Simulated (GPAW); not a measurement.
## 2H-CrSe2 monolayer: dipole along the normal against field, fitted and tested on a withheld row

System: 2H-CrSe2 monolayer, 2 Se and 1 Cr in the cell. Cell as run: a = 3.210, b = 3.210, c = 17.149 Å, angles 90.0, 90.0, 120.0°, 3 atoms. From the study “2H-CrSe2 monolayer in an electric field”.

Method: GPAW, PAW setups; layer in a repeated cell with vacuum, relaxation of atoms and in-plane cell; induced dipole against applied field (GPAW 26.7.0). Settings shared by all rows: cutoff 400 eV. The levels nearest the Fermi level on the mesh lie 0.742 eV apart, so the slab is gapped there: the smearing puts the Fermi level inside the gap, and from either face the ionisation energy is the work function plus 0.37 eV. Both are Kohn-Sham levels on the mesh, and semilocal gaps are too small, so the affinity tends to come out too large and the ionisation energy too small. The runs had no spin polarisation, so a magnetic state, which thin layers of d-metal atoms can have, wasn't tested. The layer's cell and atoms come from the relaxation; spin-orbit coupling and temperature are left out.

Computed values, one withheld:

```csv
field (V/Å),dipole along the normal (e·Å)
-0.2,-0.0541
-0.1,-0.0271
-0.05,-0.0135
0,0.0000
0.05,0.0135
0.1,?
0.2,0.0541
0.3,0.0812
```

**Question.** Choose a law, fit it, and give the withheld dipole along the normal (field = 0.1 V/Å).

**Law.** In a weak field the induced dipole is proportional to the field, so the points should lie on a straight line whose intercept is the permanent dipole. In symbols, p = c0 + c1 F, with dipole along the normal in e·Å.

**Fit.** Least squares on 7 rows: the means are 0.0285714 for F and 0.00772857 for the value; the sums about the means are Sxx = 0.179286 and Sxy = 0.0485143. So c1 = Sxy/Sxx = 0.270598 and c0 = 0.00772857 − c1 × 0.0285714 = -2.7888e-6.

```csv
field (V/Å),computed,fit,computed − fit
-0.2,-0.0541,-0.05412,0.00002
-0.1,-0.0271,-0.02706,-0.00004
-0.05,-0.0135,-0.01353,0.00003
0,0.0000,0.00000,0.00000
0.05,0.0135,0.01353,-0.00003
0.2,0.0541,0.05412,-0.00002
0.3,0.0812,0.08118,0.00002
```

The slope, 0.271 e Å²/V, is the response of the cell; times 14.40 eV Å it is a polarisability volume α of 3.9 Å³. Over the cell's area of 8.925 Å², 4πα/A = 5.49 Å, which in a slab model is d (1 − 1/ε).

**Prediction.** At field = 0.1 V/Å the law predicts 0.02706 e·Å. The computed value is 0.0271 e·Å, within one unit of its last digit of the prediction. The row lies between fitted rows, so this is an interpolation. The miss is of the size of the rounding of the printed values.

Wall times in the study that this comes from, which may hold more runs than are used here (GPAW, whole script, PBE, CrSe2, 3 atoms, k-mesh 12×12, cutoff 400 eV): 8 runs, 19 to 71 s each, on 1 thread of Arm Neoverse V1, shared host.

[Logs are printed without paths, hosts, clocks, repeated set-up lines and the standing remarks that a program may print on its own settings, such as how far it seeks lower states.]

[Hosts, paths, dates, database ids (printed as entryN), source tags and the programs' standing remarks are cut or masked in the printed files.]
